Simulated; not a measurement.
# Twisted h-SiC/h-AlN monolayer on bilayer, 38.21° (42 atoms): geometry optimisation, part 2 of 2

Wanted: the relaxed structure of twisted h-SiC/h-AlN monolayer on bilayer, 38.21° (42 atoms) and its electronic structure.

Kohn-Sham DFT, revPBE+D3(BJ), PAW (set soft_2), plane waves.

So far. Step 3 (Relaxation): The relaxation changed the energy by -32.2 meV/atom, and atoms moved by 0.29 Å r.m.s., 0.94 Å at most.

## (5) Single point at the relaxed geometry

The electronic structure is read at the final geometry, in a run of its own.

input.yaml reads:

```yaml
crystal:
  lattice:
    - [8.2415, 0.0, 0.0]
    - [-4.12075, 7.13735, 0.0]
    - [0.0, 0.0, 18.58]
  atoms:
    - { symbol: Si, position: [0.18953, 0.23815, 0.336] }
    - { symbol: C, position: [0.23833, 0.04882, 0.3349] }
    - { symbol: Si, position: [0.33307, 0.66664, 0.33649] }
    - { symbol: C, position: [0.38096, 0.47621, 0.33565] }
    [... 32 atom lines left out ...]
    - { symbol: Al, position: [0.04956, 0.24028, 0.66943] }
    - { symbol: "N", position: [0.09181, 0.47833, 0.66526] }
    - { symbol: Al, position: [0.76029, 0.80979, 0.66944] }
    - { symbol: "N", position: [0.81121, 0.04996, 0.67254] }
    - { symbol: Al, position: [0.9119, 0.53594, 0.64538] }
    - { symbol: "N", position: [0.9506, 0.76174, 0.67254] }
kpoints:
  mp_grid: { grid: [2, 2, 1] }
hamiltonian:
  xc: revpbe
  dispersion: d3bj
scf:
  occupations: { method: fermi_dirac, width: 0.05 }
output:
  forces: true
  populations: intrinsic
  dos:
    method: { smearing: { sigma: 0.15 } }
    de: 0.1
    projected:
      site_lists:
        Al: [Al]
        C: [C]
        "N": ["N"]
        Si: [Si]
        layer_1: [0, 1, 2, 3, 4, 5, 6, 7, 8, 9, 10, 11, 12, 13]
        layer_2: [14, 15, 16, 17, 18, 19, 20, 21, 22, 23, 24, 25, 26, 27]
        layer_3: [28, 29, 30, 31, 32, 33, 34, 35, 36, 37, 38, 39, 40, 41]
  eigenvalues: true
  write_density: true
  write_potential: true
  volumetric_format: npy
```

Run with:

```
dft run input.yaml --threads 4 --pin off --max-ram 8192MiB --backend cpu --events-out ev --progress --plain --runs-dir out
```

Numbers of over 12 decimals in the logs are rounded to 6 here.

The program printed:

```text
[...]
Crystal: 42 atoms, lattice volume = 1092.921 Å³
Basis set: ecut = 420 eV, 21369 PW (Γ), exchange–correlation on 120×120×250 points (8 copies of the dense FFT grid, shifted against one another)
Bands: 126, of which v1, the nominal top of the filled ones, is band 84 counted from 1 (83 counted from 0)
Symmetry: 1 space group operations
[...]
k-points: 4
[...]
SCF iter   1: F=—  HF=-18952.751255 eV  |F-HF|=—  |Δ(HF+E_count)|=         —  Δρ=3.11e-3  dr2=2.29e-1  ethr=1.77e-3  ⟨swp⟩=10.0  Hψ=3267  notcnv=0  defer=76
[...]
SCF iter   9: F=-18952.723616 eV  HF=-18952.723616 eV  |F-HF|=1.20e-8  |Δ(HF+E_count)|=   8.19e-8  Δρ=1.20e-6  dr2=1.63e-8  ethr=5.95e-11  ⟨swp⟩=27.8  Hψ=5278  notcnv=0
SCF 1 converged in 9 iterations: F = -18952.723616 eV  dr2 = 1.63e-8
[...]
WARN: The output density's exchange-correlation potential varies sharply where the density is thin. Do not read a vacuum level from v_tot or v_xc, or from such a field of the output density. On a cell that repeats whose density bears no net charge and no dipole along the vacuum's axis use v_es (v_loc + v_h of the components); [...]
SCF converged after 9 iterations
Free energy (F): -18952.723616 eV
[...]
Internal energy: -18952.723616 eV  (E = F + TS)
E sigma→0 (E₀):  -18952.723616 eV
Entropy (-TS):   -0.000000 eV (-0.000 meV/atom)
Fermi energy:    1.652315 eV
[...]
--- Forces (eV/Å), atoms counted from 1 ---
  atom   1  Si    -0.00196632     0.00316026     0.00511773
  atom   2  C      0.00032852     0.00062206    -0.00145624
  atom   3  Si     0.00085416     0.00090504     0.00894901
  atom   4  C      0.00022522    -0.00140844    -0.00519088
  atom   5  Si     0.00017055    -0.00094803     0.00523774
  atom   6  C      0.00078777    -0.00027490    -0.00488416
  atom   7  Si    -0.00223589     0.00009079     0.00417183
  atom   8  C      0.00126950    -0.00054501    -0.00343295
  atom   9  Si    -0.00028017     0.00061565     0.00505831
  atom  10  C      0.00254068     0.00139136    -0.00190372
  atom  11  Si     0.00106485     0.00279371     0.00518921
  atom  12  C      0.00123579    -0.00330347    -0.00189737
  atom  13  Si     0.00314188    -0.00301924     0.00490107
  atom  14  C     -0.00343375     0.00323656    -0.00556484
[...]
atom  41  Al     0.00098191     0.01205456     0.01105834
  atom  42  N     -0.00234913    -0.00685667    -0.00627499
  max |Σ_I F_I| component: 3.13e-5 eV/Å
--- Band table (eV) ---
[...]
--- intrinsic populations: 42 sites ---
  site symbol       q [e]
     0     Si      2.9143
     1      C      5.0500
     2     Si      2.9074
[...]
41      N      6.1586
  spilling = -0.000000 (of n_electrons = 168.000000)
```

It took 21 s on 4 threads of Arm Neoverse V1, shared host; peak memory 3.1 GiB; 82 s of CPU time.

The program notes that the exchange-correlation potential is rough where the density is thin.

Numbers from this run:

* free energy: -18952.7236 eV
* free energy per atom: -451.2553 eV/atom
* SCF cycles: 9
* r.m.s. force component: 0.00435 eV/Å
* longest force: 0.01845 eV/Å
* Fermi energy: 1.652 eV
* gap (highest filled to lowest empty level): 1.712 eV

Intrinsic-atomic-orbital charges by element and coordination:

| element | coordination | atoms | mean charge (e) | spread | least | most |
| --- | --- | --- | --- | --- | --- | --- |
| Al | all | 7 | 1.14 | 0.0093 | 1.13 | 1.15 |
| C | all | 14 | -1.06 | 0.0157 | -1.09 | -1.05 |
| N | all | 7 | -1.15 | 0.0197 | -1.16 | -1.10 |
| N | 3 | 6 | -1.15 | 0.0053 | -1.16 | -1.15 |
| N | 4 | 1 | -1.10 | 0 | -1.10 | -1.10 |
| Si | all | 14 | 1.07 | 0.0377 | 1.03 | 1.16 |
| Si | 3 | 13 | 1.06 | 0.0301 | 1.03 | 1.09 |
| Si | 4 | 1 | 1.16 | 0 | 1.16 | 1.16 |

By region:

| region | atoms | mean length of the force (eV/Å) | net charge (e) |
| --- | --- | --- | --- |
| layer 1 | 14 | 0.005 | 0.27 |
| layer 2 | 14 | 0.006 | -0.21 |
| layer 3 | 14 | 0.009 | -0.07 |

States in the cell by windows of 1 eV, zero at the Fermi level; the larger projections on atomic orbitals stand beside the total:

| from (eV) | to (eV) | total | layer 1 | C p | layer 2 | layer 3 | Si p | N p |
| --- | --- | --- | --- | --- | --- | --- | --- | --- |
| -14 | -13 | 15.5 | 5.3 | 0.5 | 3.0 | 7.0 | 1.9 | 0.0 |
| -13 | -12 | 9.9 | 4.6 | 0.4 | 5.0 | 0.2 | 2.8 | 0.0 |
| -12 | -11 | 5.2 | 0.9 | 0.1 | 4.3 | 0.1 | 1.8 | 0.0 |
| -11 | -10 | 0.0 | 0.0 | 0.0 | 0.0 | 0.0 | 0.0 | 0.0 |
| -10 | -9 | 2.2 | 2.0 | 1.2 | 0.2 | 0.0 | 0.3 | 0.0 |
| -9 | -8 | 7.4 | 3.1 | 3.7 | 4.1 | 0.2 | 0.8 | 0.1 |
| -8 | -7 | 8.8 | 5.1 | 4.3 | 3.4 | 0.3 | 1.4 | 0.2 |
| -7 | -6 | 9.9 | 3.5 | 3.8 | 3.7 | 2.6 | 2.2 | 1.8 |
| -6 | -5 | 16.7 | 4.9 | 5.2 | 4.5 | 7.2 | 3.5 | 4.9 |
| -5 | -4 | 20.9 | 8.9 | 9.8 | 6.8 | 5.0 | 4.7 | 3.6 |
| -4 | -3 | 21.4 | 6.0 | 9.1 | 7.4 | 7.7 | 4.0 | 5.9 |
| -3 | -2 | 22.9 | 5.5 | 8.2 | 5.5 | 11.6 | 2.6 | 9.7 |
| -2 | -1 | 13.4 | 2.1 | 5.9 | 5.0 | 5.9 | 1.2 | 5.2 |
| -1 | 0 | 2.4 | 0.3 | 1.1 | 1.0 | 1.0 | 0.2 | 1.0 |
| 0 | 1 | 2.3 | 1.6 | 0.4 | 0.4 | 0.1 | 1.5 | 0.0 |
| 1 | 2 | 7.6 | 3.7 | 1.1 | 2.6 | 0.7 | 4.8 | 0.2 |
| 2 | 3 | 14.4 | 6.2 | 2.3 | 4.2 | 1.4 | 5.1 | 0.3 |
| 3 | 4 | 15.3 | 4.7 | 2.1 | 3.9 | 3.4 | 3.1 | 0.5 |
| 4 | 5 | 23.4 | 5.4 | 3.0 | 5.4 | 6.6 | 3.8 | 0.8 |

Between -17 and -14 eV lie 11 more states.

The levels nearest the highest filled one (over half full), pooled over k-points and spins:

| level less the highest filled one (eV) | occupation |
| --- | --- |
| -0.172 | 2 |
| -0.172 | 2 |
| -0.171 | 2 |
| -0.0013 | 2 |
| -8.0e-4 | 2 |
| 0 | 2 |
| 1.71 | 0 |
| 1.71 | 0 |
| 1.72 | 0 |
| 1.90 | 0 |
| 1.91 | 0 |
| 1.91 | 0 |

Planar average of the electrostatic potential energy along the normal, with the Fermi level as zero, after a running mean with a triangular window 4 Å wide at its base:

| height (Å) | potential energy (eV) |
| --- | --- |
| 0.0 | 3.98 |
| 0.6 | 3.94 |
| 1.0 | 3.91 |
| 1.6 | 3.87 |
| 2.1 | 3.83 |
| 2.7 | 3.78 |
| 3.1 | 3.69 |
| 3.7 | 3.26 |
| 4.2 | 2.17 |
| 4.8 | -0.92 |
| 5.2 | -3.85 |
| 5.8 | -7.40 |
| 6.4 | -8.53 |
| 6.8 | -7.32 |
| 7.4 | -5.57 |
| 7.9 | -5.23 |
| 8.5 | -6.25 |
| 8.9 | -7.62 |
| 9.5 | -7.73 |
| 10.0 | -6.26 |
| 10.6 | -4.23 |
| 11.0 | -3.50 |
| 11.6 | -3.82 |
| 12.0 | -4.40 |
| 12.6 | -3.91 |
| 13.2 | -1.61 |
| 13.7 | 0.43 |
| 14.3 | 2.68 |
| 14.7 | 3.66 |
| 15.3 | 4.08 |
| 15.8 | 4.13 |
| 16.4 | 4.12 |
| 16.8 | 4.09 |
| 17.4 | 4.06 |
| 17.8 | 4.03 |
| 18.4 | 3.99 |

Valence density in the ca plane at fractional y = 0.049, with atoms of C and Si and N within 0.2 Å of it. It is the smooth field of the valence electrons, not physical close to the nuclei.

Values in e/Å³, 10 rows by 16 columns, each cell a mean:
```
0.0 0.0 0.0 0.0 0.1 0.3 0.1 0.6 0.6 0.1 0.3 0.2 0.0 0.0 0.0 0.0
0.0 0.0 0.0 0.0 0.2 0.6 0.2 0.2 0.2 0.1 2.0 1.1 0.0 0.0 0.0 0.0
0.0 0.0 0.0 0.0 0.1 0.3 0.1 0.3 0.4 0.1 1.3 0.6 0.0 0.0 0.0 0.0
0.0 0.0 0.0 0.0 0.1 0.3 0.1 0.5 0.8 0.1 0.2 0.1 0.0 0.0 0.0 0.0
0.0 0.0 0.0 0.0 0.1 0.5 0.2 0.2 0.3 0.1 0.2 0.1 0.0 0.0 0.0 0.0
0.0 0.0 0.0 0.0 0.1 0.3 0.1 0.1 0.1 0.1 0.3 0.1 0.0 0.0 0.0 0.0
0.0 0.0 0.0 0.0 0.2 0.9 0.2 0.2 0.2 0.1 0.2 0.1 0.0 0.0 0.0 0.0
0.0 0.0 0.0 0.0 0.3 1.5 0.3 0.2 0.2 0.1 0.3 0.2 0.0 0.0 0.0 0.0
0.0 0.0 0.0 0.0 0.2 0.6 0.2 0.5 0.5 0.1 0.3 0.2 0.0 0.0 0.0 0.0
0.0 0.0 0.0 0.0 0.0 0.1 0.1 0.8 0.9 0.1 0.1 0.1 0.0 0.0 0.0 0.0
```
Columns run along c (18.6 Å), rows up along a (8.2 Å). Atoms in or near the plane, at fractional coordinates: C at (0.33, 0.24), Si at (0.50, 0.24), N at (0.67, 0.81).

Electrostatic potential energy in the ca plane at fractional y = 0.049, with atoms of C and Si and N within 0.2 Å of it. With pseudopotentials it is smooth inside the atoms' cores, unlike the true potential.

Ten even steps from '0' (-32 eV) to '9' (6 eV), each cell a mean:
```
99999999999999889999844799999999999999999999
99999999999998778999877899999789999999999999
99999999999986446899877899995017999999999999
99999999999986225899888899993006999999999999
99999999999987547899988999986138999999999999
99999999999998778999876799865579999999999999
99999999999999889999865798645568999999999999
99999999999998778999876898646558999999999999
99999999999986436899878898744469999999999999
99999999999973002789988999877789999999999999
99999999999972001789999999999999999999999999
99999999999985215899888899999999999999999999
99999999999997557998633689988778999999999999
99999999999995005997200278986457999999999999
99999999999994004996100168985457999999999999
99999999999997337998400479987668999999999999
99999999999998888999755799998889999999999999
99999999999999889999721699999999999999999999
99999999999999889999600599999999999999999999
```
Columns run along c (18.6 Å; values clipped at the 3rd and 97th percentile), rows up along a (8.2 Å). Atoms in or near the plane, at fractional coordinates: C at (0.33, 0.24), Si at (0.50, 0.24), N at (0.67, 0.81).

Mean intrinsic-atomic-orbital charges: Al +1.14, C -1.06, N -1.15, Si +1.07 e. The potential slopes across the vacuum by 0.066 eV/Å: the slab bears a dipole, and with periodic images along the normal there is no flat vacuum level to read.

Local excerpt of 14 atoms (numbers count through the whole input) about Si19, which has 4 bonded neighbours where the commonest count for Si is 3; x, y, z are measured from there.

| atom | x | y | z | distance (Å) | bonds | intrinsic-atomic-orbital charge (e) |
| --- | --- | --- | --- | --- | --- | --- |
| Si19 | 0.00 | 0.00 | 0.00 | 0.00 | 4 | 1.16 |
| C20 | 1.16 | -1.38 | -0.40 | 1.85 | 3 | -1.09 |
| C22 | 0.62 | 1.70 | -0.40 | 1.85 | 3 | -1.09 |
| C16 | -1.78 | -0.32 | -0.40 | 1.85 | 3 | -1.09 |
| N30 | 0.00 | 0.00 | 1.86 | 1.86 | 4 | -1.10 |
| Al31 | -1.84 | 0.31 | 2.21 | 2.90 | 3 | 1.13 |
| Al29 | 0.66 | -1.75 | 2.21 | 2.90 | 3 | 1.13 |
| Al41 | 1.19 | 1.44 | 2.21 | 2.90 | 3 | 1.13 |
| Si21 | -0.57 | 3.05 | -0.58 | 3.16 | 3 | 1.03 |
| Si23 | 2.93 | -1.03 | -0.58 | 3.16 | 3 | 1.03 |
| Si27 | -2.36 | -2.02 | -0.58 | 3.16 | 3 | 1.03 |
| Si25 | 2.36 | 2.04 | -0.66 | 3.18 | 3 | 1.03 |
| Si17 | 0.59 | -3.06 | -0.66 | 3.19 | 3 | 1.03 |
| Si15 | -2.94 | 1.02 | -0.66 | 3.19 | 3 | 1.03 |

The column of bonds counts only the pairs C-Si within 2.23 Å, Si-N within 2.22 Å, Al-N within 2.33 Å; other neighbours, such as metal atoms beside each other in a compound, aren't counted, and periodic images can show an atom twice.

## (6) Another setting: basis.xc_grid = 4

Changed here: basis.xc_grid = 4.

input.yaml: that of step 5 with these lines changed.

```diff
@@ -6,3 +6,3 @@
   atoms:
-    [... the 42 atom lines of step 5 ...]
+    [... the 42 atom lines of step 2 ...]
 kpoints:
@@ -16,5 +16,5 @@
   forces: true
-  populations: intrinsic
+  populations: true
   dos:
-    method: { smearing: { sigma: 0.15 } }
+    method: { smearing: { sigma: 0.1 } }
     de: 0.1
@@ -30,4 +30,3 @@
   eigenvalues: true
-  write_density: true
-  write_potential: true
-  volumetric_format: npy
+basis:
+  xc_grid: 4
```

The program printed:

```text
[...]
Crystal: 42 atoms, lattice volume = 1092.921 Å³
Basis set: ecut = 420 eV, 21369 PW (Γ), exchange–correlation on 240×240×500 points (64 copies of the dense FFT grid, shifted against one another)
Bands: 126, of which v1, the nominal top of the filled ones, is band 84 counted from 1 (83 counted from 0)
Symmetry: 1 space group operations
[...]
k-points: 4
[...]
SCF iter   1: F=—  HF=-18951.374557 eV  |F-HF|=—  |Δ(HF+E_count)|=         —  Δρ=2.89e-3  dr2=1.48e-1  ethr=1.77e-3  ⟨swp⟩=9.2  Hψ=3108  notcnv=0  defer=61
[...]
SCF iter   7: F=—  HF=-18951.371729 eV  |F-HF|=—  |Δ(HF+E_count)|=   2.89e-6  Δρ=1.06e-5  dr2=1.38e-6  ethr=4.49e-9  ⟨swp⟩=2.0  Hψ=712  notcnv=0  defer=127
SCF iter   8: F=-18951.371729 eV  HF=-18951.371729 eV  |F-HF|=1.07e-7  |Δ(HF+E_count)|=   2.75e-7  Δρ=2.84e-6  dr2=8.11e-8  ethr=5.95e-11  ⟨swp⟩=18.5  Hψ=3952  notcnv=0
SCF 1 converged in 8 iterations: F = -18951.371729 eV  dr2 = 8.11e-8
[...]
SCF converged after 8 iterations
Free energy (F): -18951.371729 eV
[...]
Internal energy: -18951.371729 eV  (E = F + TS)
E sigma→0 (E₀):  -18951.371729 eV
Entropy (-TS):   -0.000000 eV (-0.000 meV/atom)
Fermi energy:    1.657974 eV
[...]
Σ components = -18951.371729   (vs F -18951.371729, Δ=0.00e0)
--- Forces (eV/Å), atoms counted from 1 ---
  atom   1  Si    -0.42059558    -0.07511882     0.14608291
  atom   2  C      0.38042475     0.07718025    -0.05981398
  atom   3  Si     0.45589187    -0.29771013     0.16104951
  atom   4  C     -0.48563743     0.26737899    -0.00923386
[...]
atom  42  N     -0.13237932    -0.49910951     0.10666308
  max |Σ_I F_I| component: 7.53e-4 eV/Å
--- Band table (eV) ---
[...]
--- Löwdin populations: 42 sites ---
  site symbol       q [e]
     0     Si      2.8830
     1      C      4.9942
     2     Si      2.8759
[...]
41      N      6.1008
  spilling = 0.011295 (of n_electrons = 168.000000)
```

Elapsed: 23 s, on 4 threads; peak memory 3.8 GiB; 90 s of CPU time.

Geometry and reference: those of the single point at the start.

Forces differ from those of the single point at the start by 0.002 meV/Å r.m.s., 6.0e-4 % of their size. It took 1.2 times the reference's time (shared host, so rough).

## (7) Outcome

```
energy change in the relaxation                  : -32.19 meV/atom
r.m.s. displacement                              : 0.289 Å
largest displacement                             : 0.944 Å
free energy per atom                             : -451.2553 eV/atom
r.m.s. force component                           : 0.00435 eV/Å
gap (highest filled to lowest empty level) : 1.712 eV
wall time of the 4 DFT runs                      : 2.4 min
```

**Reading.** Relaxation lowers the energy by 32.2 meV/atom and moves atoms by 0.29 Å r.m.s.; the r.m.s. force component goes from 0.30 to 0.0043 eV/Å, and the gap from 1.88 to 1.71 eV. By the final cutoffs 0 of 63 bonded pairs parted and 1 joined. From the first step to the last the energy fell by 1.352 eV, and the largest move was 0.94 Å (N30). The Al-N bonds change most in mean length: from 1.799 Å (spread 0.011) to 1.820 Å (spread 0.034). Counting bonds as in the table, all Al atoms have 3, all C atoms have 3, 86 % of N atoms have 3 and 93 % of Si atoms have 3 bonded neighbours. Between filled and empty levels lie 1.71 eV on the run's k-points; the mesh holds the band edges only if they fold onto it, so the gap at this level can be narrower or closed, while semilocal functionals tend to narrow gaps against experiment.

Caveats: The slab bears a dipole and has periodic images along its normal, so a spurious field crosses the vacuum.

[Logs are printed without paths, hosts, clocks, repeated set-up lines and the standing remarks that a program may print on its own settings, such as how far it seeks lower states.]

[Hosts, paths, dates, database ids (printed as entryN), source tags and the programs' standing remarks are cut or masked in the printed files.]
